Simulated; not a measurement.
**Phonons of AgBMo in the AlB2 type**

The plan: relax AgBMo in the AlB2 type, check its phonons, and, if the lattice is stable, compute its Eliashberg function and ρ(T).

Main program and level: unnamed code; DFT LDA, scalar-relativistic, plane waves, PAW; PAW set soft_1.

The structure was built from a prototype and need not be the compound's stable phase.

## Step 1: Starting point

It takes space group P-6m2 (No. 187, hexagonal). The conventional cell has a = 3.522 Å, b = 3.522 Å, c = 3.698 Å, α = 90.00°, β = 90.00°, γ = 120.00°. Nearest to Mo lie 6 B at 2.75 Å and 6 Ag at 2.75 Å. Nearest to B lie 3 Ag at 2.03 Å and 6 Mo at 2.75 Å. Nearest to Ag lie 3 B at 2.03 Å and 6 Mo at 2.75 Å. Farther neighbours are not listed.

## Step 2: Relaxation

The structure is brought to rest under this functional.

input.yaml reads:

```yaml
crystal:
  lattice:
    - [3.52215, 0.0, 0.0]
    - [-1.76108, 3.05027, 0.0]
    - [0.0, 0.0, 3.69826]
  atoms:
    - { symbol: Mo, position: [0.0, 0.0, 0.0] }
    - { symbol: B, position: [0.33333333, 0.66666667, 0.5] }
    - { symbol: Ag, position: [0.66666667, 0.33333333, 0.5] }
kpoints:
  mp_grid: { grid: [9, 9, 8] }
hamiltonian:
  xc: lda
  pseudopotentials: { kind: paw, paw: { folder: soft_1 }, xc_functional: pbe }
scf:
  occupations: { method: gaussian, width: 0.01 }
output:
  forces: true
  stress: true
  eigenvalues: true
relax:
  adjacent_minimum: "off"
  f_tol: 0.005
  max_steps: 80
  cell: { stress_tol: 0.05 }
```

Command:

```sh
dft run input.yaml --threads 4 --pin off --max-ram 12288MiB --backend cpu --events-out ev --progress --plain --runs-dir out
```

Numbers of over 12 decimals in the logs are rounded to 6 here.

Log:

```text
Engine: dft, x86_64-unknown-linux-gnu
Pseudopotentials: kind: paw
Pseudopotential: Mo, paw, valence charge 14, recommended cutoff 420 eV (normal), soft_1/Mo.paw
Pseudopotential: B, paw, valence charge 3, recommended cutoff 420 eV (normal), soft_1/B.paw
Pseudopotential: Ag, paw, valence charge 19, recommended cutoff 420 eV (normal), soft_1/Ag.paw
Functional definition: SPW92
  exchange = slater_x
  correlation = pw_c
Crystal: 3 atoms, lattice volume = 39.732 Å³
Basis set: ecut = 420 eV, 775 PW (Γ)
Bands: 22, of which v1, the nominal top of the filled ones, is band 18 counted from 1 (17 counted from 0)
Symmetry: 12 space group operations
Space group: P-6m2 (ITA 187), of the structure as read, at distance tolerance 3.4e-5 Å
k-points: 60 of 648 (time reversal used)
Non-local potential: Mo, projectors of the file, l = 0: 3, l = 1: 2, l = 2: 2, l = 3: 1
Non-local potential: B, projectors of the file, l = 0: 2, l = 1: 2, l = 2: 1
Non-local potential: Ag, projectors of the file, l = 0: 3, l = 1: 2, l = 2: 2, l = 3: 1
PAW form: soft (Blöchl's): semilocal exchange-correlation on the pseudo side does not see the compensation charge
PAW frozen core: Mo, regenerated for the run's functional, and the local potential with it (the file was generated under x = pbe(κ = 0.804, μ = 0.219515), c = pbe(β = 0.066725))
PAW frozen core: B, regenerated for the run's functional, and the local potential with it (the file was generated under x = pbe(κ = 0.804, μ = 0.219515), c = pbe(β = 0.066725))
PAW frozen core: Ag, regenerated for the run's functional, and the local potential with it (the file was generated under x = pbe(κ = 0.804, μ = 0.219515), c = pbe(β = 0.066725))
PAW one-centre angular grid: Mo, 590 points (default); XC on 64 Gauss nodes
PAW one-centre angular grid: B, 110 points (default); XC on 64 Gauss nodes
PAW one-centre angular grid: Ag, 590 points (default); XC on 64 Gauss nodes
Initial density: superposition of atomic densities (chi_scale 0.1, normalization cell, long waves kept (reshape's long-wave potential 0.00 eV rms))
Initial wavefunctions: pseudopotential atomic-orbital guess
Functional: x = slater, c = lda
SCF iter   1: F=—  HF=-12451.854383 eV  |F-HF|=—  |Δ(HF+E_count)|=         —  Δρ=1.60e-1  dr2=1.62e1  ethr=3.10e-3  ⟨swp⟩=4.8  Hψ=5017  notcnv=0
preconditioner: auto → Resta (q_TF=auto, 2.684 Å⁻¹)  ε∞=13.1  [insulator: Δε(μ)=0.099 eV  Ē_g=7.583 eV  σ=0.010 eV  W_gap=0.83  n_scr=20 (ndim 8)  ℏωp=26.3 eV  f_vac=0.000  D(μ)=1.31/eV (n_scr^D=8)  ε∞_Penn≈13.1]
SCF iter   2: F=—  HF=-12448.907892 eV  |F-HF|=—  |Δ(HF+E_count)|=    2.95e0  Δρ=7.55e-2  dr2=4.01e0  ethr=3.10e-3  ⟨swp⟩=2.2  Hψ=2949  notcnv=0  defer=2
SCF iter   3: F=—  HF=-12448.061643 eV  |F-HF|=—  |Δ(HF+E_count)|=   8.46e-1  Δρ=1.15e-2  dr2=4.30e-2  ethr=3.10e-3  ⟨swp⟩=2.2  Hψ=2216  notcnv=0
SCF iter   4: F=—  HF=-12448.055287 eV  |F-HF|=—  |Δ(HF+E_count)|=   6.36e-3  Δρ=4.22e-3  dr2=3.41e-3  ethr=1.19e-4  ⟨swp⟩=2.6  Hψ=2496  notcnv=0
SCF iter   5: F=—  HF=-12448.055159 eV  |F-HF|=—  |Δ(HF+E_count)|=   1.28e-4  Δρ=8.79e-4  dr2=4.50e-4  ethr=9.46e-6  ⟨swp⟩=2.0  Hψ=2340  notcnv=0
SCF iter   6: F=—  HF=-12448.055088 eV  |F-HF|=—  |Δ(HF+E_count)|=   7.04e-5  Δρ=2.23e-4  dr2=2.13e-5  ethr=1.25e-6  ⟨swp⟩=2.2  Hψ=1840  notcnv=0
SCF iter   7: F=—  HF=-12448.055083 eV  |F-HF|=—  |Δ(HF+E_count)|=   5.09e-6  Δρ=3.88e-5  dr2=7.11e-7  ethr=5.91e-8  ⟨swp⟩=2.6  Hψ=2126  notcnv=0
SCF iter   8: F=-12448.055083 eV  HF=-12448.055083 eV  |F-HF|=3.22e-8  |Δ(HF+E_count)|=   9.29e-8  Δρ=8.19e-6  dr2=4.25e-8  ethr=2.78e-10  ⟨swp⟩=4.0  Hψ=4343  notcnv=0
SCF 1 converged in 8 iterations: F = -12448.055083 eV  dr2 = 4.25e-8
  greatest PAW one-centre occupation: 1.002 electrons in one spin orbital (limit 2), on the Ag atom at site 2 (counted from 0), in its partial waves of l = 0
relax step   1: F+E_penalty+E_count = -12448.05508324 eV  Δ(F+E_penalty+E_count) = +0.000e0 eV  max|allowed force component| = 1.912e-16 eV/Å  Δτ_max = 0.0000 Å  P = -4.623 GPa  Ω = 39.732 Å³  (8 SCF iters, dr2 threshold 1.00e-7 eV, accepted)
Crystal: 3 atoms, lattice volume = 38.201 Å³
Basis set: ecut = 420 eV, 761 PW (Γ)
Initial density: handed on by an earlier stage of this run
Initial wavefunctions: those handed on with the density
iter 1 solved again at ethr=4.04e-5 eV; its pass at ethr=3.10e-3 eV (dr2=1.45e-2 eV) is discarded
SCF iter   1: F=—  HF=-12448.233280 eV  |F-HF|=—  |Δ(HF+E_count)|=         —  Δρ=5.65e-3  dr2=1.43e-2  ethr=4.04e-5  ⟨swp⟩=1.8  Hψ=6949  notcnv=0
preconditioner: auto → none  [insulator: Δε(μ)=0.061 eV  Ē_g=7.394 eV  σ=0.010 eV  W_gap=0.83  n_scr=8 (ndim 8)  ℏωp=26.9 eV  f_vac=0.000  D(μ)=0.65/eV (n_scr^D=0)  ε∞_Penn≈14.2]
SCF iter   2: F=—  HF=-12448.230080 eV  |F-HF|=—  |Δ(HF+E_count)|=   3.20e-3  Δρ=2.40e-3  dr2=1.74e-3  ethr=3.97e-5  ⟨swp⟩=2.0  Hψ=2130  notcnv=0
SCF iter   3: F=—  HF=-12448.229784 eV  |F-HF|=—  |Δ(HF+E_count)|=   2.96e-4  Δρ=6.19e-4  dr2=9.06e-5  ethr=4.83e-6  ⟨swp⟩=2.5  Hψ=2029  notcnv=0
SCF iter   4: F=—  HF=-12448.229774 eV  |F-HF|=—  |Δ(HF+E_count)|=   9.77e-6  Δρ=1.37e-4  dr2=3.63e-6  ethr=2.52e-7  ⟨swp⟩=2.0  Hψ=1842  notcnv=0
iter 5 did not close the SCF: its close was put off for the readings that it lacked (scf_convergence_deferred on its scf_iter line)
SCF iter   5: F=-12448.229774 eV  HF=-12448.229774 eV  |F-HF|=1.78e-8  |Δ(HF+E_count)|=   1.63e-7  Δρ=1.94e-5  dr2=5.96e-8  ethr=1.01e-8  ⟨swp⟩=2.7  Hψ=2337  notcnv=0
SCF iter   6: F=-12448.229774 eV  HF=-12448.229774 eV  |F-HF|=8.13e-10  |Δ(HF+E_count)|=  5.62e-10  Δρ=4.76e-6  dr2=3.54e-9  ethr=1.66e-10  ⟨swp⟩=2.0  Hψ=4545  notcnv=0
the search or the solves at the SCF's close seem to have found levels that the self-consistency loop had missed (the run counts 1). By its estimate they hold under 1e-12 electrons; where the run keeps them, the occupations were computed again with them
SCF 2 converged in 6 iterations: F = -12448.229774 eV  dr2 = 3.54e-9
  greatest PAW one-centre occupation: 1.001 electrons in one spin orbital (limit 2), on the Ag atom at site 2 (counted from 0), in its partial waves of l = 0
relax step   2: F+E_penalty+E_count = -12448.22977409 eV  Δ(F+E_penalty+E_count) = -1.747e-1 eV  max|allowed force component| = 1.110e-16 eV/Å  Δτ_max = 0.0000 Å  P = +2.333 GPa  Ω = 38.201 Å³  energy of the carried Pulay correction = +6.450e-4 eV  (6 SCF iters, dr2 threshold 3.00e-7 eV, accepted)
Crystal: 3 atoms, lattice volume = 38.740 Å³
Basis set: ecut = 420 eV, 767 PW (Γ)
iter 1 solved again at ethr=2.43e-4 eV; its pass at ethr=3.10e-3 eV (dr2=8.74e-2 eV) is discarded
[...]
SCF iter   5: F=—  HF=-12448.361074 eV  |F-HF|=—  |Δ(HF+E_count)|=   1.75e-6  Δρ=5.36e-5  dr2=3.29e-7  ethr=4.51e-8  ⟨swp⟩=2.3  Hψ=2090  notcnv=0
SCF iter   6: F=-12448.361074 eV  HF=-12448.361074 eV  |F-HF|=1.25e-9  |Δ(HF+E_count)|=   1.16e-7  Δρ=6.42e-6  dr2=5.18e-9  ethr=8.33e-10  ⟨swp⟩=4.0  Hψ=4155  notcnv=0
SCF 3 converged in 6 iterations: F = -12448.361074 eV  dr2 = 5.18e-9
relax step   3: F+E_penalty+E_count = -12448.36107423 eV  Δ(F+E_penalty+E_count) = -1.313e-1 eV  max|allowed force component| = 1.581e-16 eV/Å  Δτ_max = 0.0000 Å  P = -3.340 GPa  Ω = 38.740 Å³  energy of the carried Pulay correction = +2.226e-4 eV  (6 SCF iters, dr2 threshold 3.00e-7 eV, accepted)
[...]
relax step   4: F+E_penalty+E_count = -12448.38292578 eV  Δ(F+E_penalty+E_count) = -2.185e-2 eV  max|allowed force component| = 1.511e-16 eV/Å  Δτ_max = 0.0000 Å  P = +2.209 GPa  Ω = 37.619 Å³  energy of the carried Pulay correction = +6.887e-4 eV  (6 SCF iters, dr2 threshold 3.00e-7 eV, accepted)
[...]
relax step   5: F+E_penalty+E_count = -12448.38637751 eV  Δ(F+E_penalty+E_count) = -3.452e-3 eV  max|allowed force component| = 2.405e-16 eV/Å  Δτ_max = 0.0000 Å  P = -0.134 GPa  Ω = 38.018 Å³  energy of the carried Pulay correction = +5.029e-4 eV  (6 SCF iters, dr2 threshold 3.00e-7 eV, accepted)
[...]
relax step   6: F+E_penalty+E_count = -12448.38641969 eV  Δ(F+E_penalty+E_count) = -4.218e-5 eV  max|allowed force component| = 1.604e-16 eV/Å  Δτ_max = 0.0000 Å  P = -0.012 GPa  Ω = 38.004 Å³  energy of the carried Pulay correction = +5.125e-4 eV  (6 SCF iters, dr2 threshold 1.03e-7 eV, accepted)
[...]
relax step   7: F+E_penalty+E_count = -12448.38727435 eV  Δ(F+E_penalty+E_count) = -8.547e-4 eV  max|allowed force component| = 1.850e-16 eV/Å  Δτ_max = 0.0000 Å  P = +0.018 GPa  Ω = 38.004 Å³  stress off target by 5.10e-2 GPa  SCF on the basis re-selected at this cell (its energy is not comparable with the rows above)  (6 SCF iters)
[...]
relax step   8: F+E_penalty+E_count = -12448.38727896 eV  Δ(F+E_penalty+E_count) = -4.616e-6 eV  max|allowed force component| = 1.049e-16 eV/Å  Δτ_max = 0.0000 Å  P = +0.001 GPa  Ω = 38.004 Å³  energy of the carried Pulay correction = -1.878e-6 eV  (6 SCF iters, dr2 threshold 6.50e-9 eV, accepted)
iter 1 solved again at ethr=2.55e-8 eV; its pass at ethr=3.10e-3 eV (dr2=9.17e-6 eV) is discarded
SCF iter   1: F=—  HF=-12448.387285 eV  |F-HF|=—  |Δ(HF+E_count)|=         —  Δρ=1.11e-6  dr2=9.14e-11  ethr=2.55e-8  ⟨swp⟩=3.0  Hψ=8949  notcnv=0
eigensolver tolerance schedule: the retry pair's looser diagonalisation over-reported the residual by 100252.07 of it (diagonalisation noise at 4.66 of the residual, at the tolerance the schedule requests for it); recorded, not acted on — ethr = c·dr2/N_el stays at c = 1.0e-1
preconditioner: auto → none  [insulator: Δε(μ)=0.015 eV  Ē_g=7.293 eV  σ=0.010 eV  W_gap=0.60  n_scr=8 (ndim 8)  ℏωp=26.9 eV  f_vac=0.000  D(μ)=2.39/eV (n_scr^D=20)  ε∞_Penn≈14.6]
SCF iter   2: F=—  HF=-12448.387281 eV  |F-HF|=—  |Δ(HF+E_count)|=   3.93e-6  Δρ=6.30e-7  dr2=5.16e-11  ethr=1.00e-12  ⟨swp⟩=3.0  Hψ=3031  notcnv=0
iter 3 did not close the SCF: its close was put off for the readings that it lacked (scf_convergence_deferred on its scf_iter line)
SCF iter   3: F=-12448.387281 eV  HF=-12448.387281 eV  |F-HF|=1.09e-11  |Δ(HF+E_count)|=  1.46e-11  Δρ=3.73e-7  dr2=9.69e-12  ethr=1.00e-12  ⟨swp⟩=1.0  Hψ=1320  notcnv=0
iter 4 did not close the SCF: its close was put off for the readings that it lacked (scf_convergence_deferred on its scf_iter line)
SCF iter   4: F=-12448.387281 eV  HF=-12448.387281 eV  |F-HF|=0.00e0  |Δ(HF+E_count)|=  1.46e-11  Δρ=5.39e-8  dr2=6.70e-13  ethr=1.00e-12  ⟨swp⟩=1.0  Hψ=1320  notcnv=0
iter 5 did not close the SCF: its close was put off for the readings that it lacked (scf_convergence_deferred on its scf_iter line)
SCF iter   5: F=-12448.387281 eV  HF=-12448.387281 eV  |F-HF|=0.00e0  |Δ(HF+E_count)|=  3.64e-12  Δρ=2.55e-8  dr2=2.05e-13  ethr=1.00e-12  ⟨swp⟩=1.0  Hψ=1320  notcnv=0
iter 6 did not close the SCF: its close was put off for the readings that it lacked (scf_convergence_deferred on its scf_iter line)
SCF iter   6: F=-12448.387281 eV  HF=-12448.387281 eV  |F-HF|=1.82e-12  |Δ(HF+E_count)|=  5.46e-12  Δρ=1.04e-8  dr2=3.25e-14  ethr=1.00e-12  ⟨swp⟩=1.0  Hψ=1320  notcnv=0
SCF iter   7: F=-12448.387281 eV  HF=-12448.387281 eV  |F-HF|=3.64e-12  |Δ(HF+E_count)|=  1.82e-12  Δρ=3.39e-9  dr2=3.24e-15  ethr=1.00e-12  ⟨swp⟩=2.0  Hψ=3522  notcnv=0
SCF 9 converged in 7 iterations: F = -12448.387281 eV  dr2 = 3.24e-15
relax step   9: F+E_penalty+E_count = -12448.38728096 eV  Δ(F+E_penalty+E_count) = -2.003e-6 eV  max|allowed force component| = 4.048e-17 eV/Å  Δτ_max = 0.0000 Å  P = +0.001 GPa  Ω = 38.004 Å³  stress off target by 1.92e-3 GPa  SCF on the basis re-selected at this cell (its energy is not comparable with the rows above)  (7 SCF iters)
basis re-selected at this cell: Δ(F+E_penalty+E_count) = -2.003e-6 eV, ΔP = +0.000 GPa vs the last step (what re-selecting the basis moved, of the pressure what is left beyond the Pulay correction that the steps carried, after the strain that the cell walked since its last selection, with what the two solves' SCF thresholds leave and, on support functions, any second-order correction that the steps lacked; it is no m [...]
SCF converged after 7 iterations
Free energy (F): -12448.387281 eV
Harris-Foulkes:  -12448.387281 eV  (|F-HF|=3.64e-12)
Internal energy: -12448.387162 eV  (E = F + TS)
E sigma→0 (E₀):  -12448.387221 eV
Entropy (-TS):   -0.000119 eV (-0.040 meV/atom)
Fermi energy:    18.734854 eV
--- Per-component energies (eV) ---
  E_band       = -295.292264
  E_kinetic    = 934.369366
  E_local      = -3173.514717  (includes V_loc(G=0)·N_el)
  E_nonlocal   = 200.132205
  E_hartree    = 1432.749921
  E_xc         = -366.503074
  E_vxc        = -459.762026  (∫ρ·V_xc dr)
  E_paw        = -6991.976917  (= ΣΔE_a)
  E_vpaw       = -662.017364  (= ΣTr[D̂ρ^β])
  E_aug_tail   = 0.000433  (compensation charges beyond the density's cutoff)
  E_ewald      = -4484.887837
  E_core_change = 1.243458  (= ΣΔE_core)
  E_smearing   = -0.000119  (= −TS)
  E_closure    = 0.000000  (closes the sum)
  Σ components = -12448.387281   (vs F -12448.387281, Δ=0.00e0)
--- Forces (eV/Å), atoms counted from 1 ---
  atom   1  Mo    -0.00000000    -0.00000000     0.00000000
  atom   2  B      0.00000000     0.00000000     0.00000000
  atom   3  Ag    -0.00000000     0.00000000    -0.00000000
  max |Σ_I F_I| component: 5.55e-17 eV/Å
--- Stress (GPa, compression-positive) ---
        0.001923       0.000000      -0.000000
        0.000000       0.001923       0.000000
       -0.000000       0.000000       0.000255
  P = ⅓ Tr σ = 0.0014 GPa (0.014 kbar)
--- Band table (eV; the first three rows and the last of 60) ---
  k-point 0: bands = [... 14 lower, 16.4396, 16.4396, 16.9005, 19.2011, 19.2011, 19.8112, 23.3393, 23.6822]
  k-point 1: bands = [... 14 lower, 16.6339, 16.6339, 16.9875, 19.1402, 19.1402, 19.3029, 23.3713, 23.5759]
  k-point 2: bands = [... 14 lower, 16.5247, 17.1988, 17.1988, 19.0264, 19.0264, 19.1030, 23.0259, 23.0259]
  k-point 59: bands = [... 14 lower, 14.5432, 15.8235, 16.2884, 16.6692, 19.8759, 21.6695, 21.9590, 22.1364]
--- Relaxed structure (7 steps of the walk, 7 accepted, 2 SCFs on fresh bases) ---
  F+E_penalty+E_count = -12448.38728096 eV   max|allowed force component| = 4.048e-17 eV/Å   (the final SCF, on the basis selected at the relaxed cell)
  cell:  # Å, volume = 38.0041 Å³
    - [3.694465, 3.0279808959695684e-6, -5.325682975190605e-18]
    - [-1.847235, 3.199499, 2.6628452677325598e-18]
    - [-5.5919721653189566e-18, 0, 3.215121]
  atoms:
    - { symbol: Mo, position: [0, 0, 0] }
    - { symbol: B, position: [0.333333, 0.666667, 0.5] }
    - { symbol: Ag, position: [0.666667, 0.333333, 0.5] }
```

Elapsed: 15 s, on 4 threads of Intel Xeon Platinum 8488C (Sapphire Rapids), shared host; peak memory 0.49 GiB.

The steps of the relaxation:

```csv
step,energy less that of the first step (eV),largest force component (eV/Å),pressure (GPa),volume (Å³)
1,0.0000,0.0000,-4.62,39.73
2,-0.1747,0.0000,2.33,38.20
3,-0.3060,0.0000,-3.34,38.74
4,-0.3278,0.0000,2.21,37.62
5,-0.3313,0.0000,-0.13,38.02
6,-0.3313,0.0000,-0.01,38.00
7*,-0.3322,0.0000,0.02,38.00
8,-0.3322,0.0000,0.00,38.00
9*,-0.3322,0.0000,0.00,38.00
```

Relaxation steps marked * repeat the geometry before them on a plane-wave basis chosen anew for their cell, so energy and pressure can jump there.

The run keeps the 12 symmetry operations that it works with, so distortions that break them were not tested.

```csv
cell as run,before,after,change
a (Å),3.522,3.694,+4.9 %
b (Å),3.522,3.694,+4.9 %
c (Å),3.698,3.215,-13.1 %
volume (Å³/atom),13.24,12.67,-4.3 %
```

Final coordinates:

```cif
data_structure
_symmetry_space_group_name_H-M 'P 1'
_symmetry_Int_Tables_number 1
_cell_length_a 3.6945
_cell_length_b 3.6945
_cell_length_c 3.2151
_cell_angle_alpha 90.000
_cell_angle_beta 90.000
_cell_angle_gamma 120.000
_cell_volume 38.00
loop_
_atom_site_label
_atom_site_type_symbol
_atom_site_fract_x
_atom_site_fract_y
_atom_site_fract_z
_atom_site_occupancy
Mo1 Mo 0.00000 0.00000 0.00000 1
B2 B 0.33333 0.66667 0.50000 1
Ag3 Ag 0.66667 0.33333 0.50000 1
```

Numbers from this step:

* pressure: 0.001367 GPa
* volume per atom: 12.67 Å³/atom
* metallic on mesh: yes
* gap on the k-mesh: 0 eV

The largest force is now zero by symmetry and the largest stress component 0.0019 GPa.

## Step 3: Relaxation

The cell moved far, so the relaxation is started again from the new cell to confirm it.

input.yaml, the sections that differ from step 2:

```yaml
crystal:
  lattice:
    - [3.6944645482, 3.028e-06, 0.0]
    - [-1.8472348964, 3.1994986381, 0.0]
    - [0.0, 0.0, 3.2151206821]
  atoms:
    - { symbol: Mo, position: [0.0, 0.0, 0.0] }
    - { symbol: B, position: [0.3333333333, 0.6666666667, 0.5] }
    - { symbol: Ag, position: [0.6666666667, 0.3333333333, 0.5] }
kpoints:
  mp_grid: { grid: [9, 9, 10] }
scf:
  occupations: { method: gaussian, width: 0.1 }
# hamiltonian, output, relax: as in step 2
```

Log:

```text
[the first part of the log is left out]
  E_paw        = -6991.984062  (= ΣΔE_a)
  E_vpaw       = -662.029527  (= ΣTr[D̂ρ^β])
  E_aug_tail   = 0.000432  (compensation charges beyond the density's cutoff)
  E_ewald      = -4485.425255
  E_core_change = 1.243458  (= ΣΔE_core)
  E_smearing   = -0.005476  (= −TS)
  E_closure    = 0.000000  (closes the sum)
  Σ components = -12448.390777   (vs F -12448.390777, Δ=0.00e0)
[...]
--- Stress (GPa, compression-positive) ---
        0.000464       0.000000      -0.000000
        0.000000       0.000464       0.000000
       -0.000000       0.000000      -0.002804
  P = ⅓ Tr σ = -0.0006 GPa (-0.006 kbar)
--- Band table (eV; the first three rows and the last of 72) ---
[...]
--- Relaxed structure (4 steps of the walk, 4 accepted, 1 SCFs on fresh bases) ---
[...]
cell:  # Å, volume = 37.9845 Å³
    - [3.700603, 3.0330164830900406e-6, 2.6178411550698776e-19]
    - [-1.850304, 3.204814, -1.3089224356654982e-19]
    - [2.2781854123482246e-19, 0, 3.202809]
  atoms:
    - { symbol: Mo, position: [0, 0, 0] }
    - { symbol: B, position: [0.333333, 0.666667, 0.5] }
    - { symbol: Ag, position: [0.666667, 0.333333, 0.5] }
```

Wall time 9.6 s (4 threads); peak memory 0.48 GiB; 36 s of CPU time.

Relaxation path:

```csv
step,energy less that of the first step (eV),largest force component (eV/Å),pressure (GPa),volume (Å³)
1,0.0000,0.0000,0.01,38.00
2,-0.0002,0.0000,0.27,37.95
3,-0.0002,0.0000,-0.21,38.01
4,-0.0002,0.0000,0.00,37.98
5,-0.0002,0.0000,0.00,37.98
```

The log counts 1 steps on a newly chosen plane-wave basis, not all of them marked here; energy and pressure can jump at such steps.

```csv
"conventional cell, symmetrised",before,after,change
a (Å),3.694,3.701,+0.2 %
b (Å),3.694,3.701,+0.2 %
c (Å),3.215,3.203,-0.4 %
volume (Å³/atom),12.67,12.66,-0.1 %
```

Final coordinates:

```xyz
3
Lattice="3.7006 0.0000 0.0000 -1.8503 3.2048 0.0000 0.0000 0.0000 3.2028" Properties=species:S:1:pos:R:3 pbc="T T T"
Mo    0.0000    0.0000    0.0000
B     0.0000    2.1365    1.6014
Ag    1.8503    1.0683    1.6014
```

Numbers from this step:

```yaml
pressure: -6.25e-4 GPa
volume_per_atom: 12.66 Å³/atom
```

The largest force is now zero by symmetry and the largest stress component 0.0028 GPa.

(Continued in part 2 of 3.)

[Logs are printed without paths, hosts, clocks, repeated set-up lines and the standing remarks that a program may print on its own settings, such as how far it seeks lower states.]

[Hosts, paths, dates, database ids (printed as entryN), source tags and the programs' standing remarks are cut or masked in the printed files.]
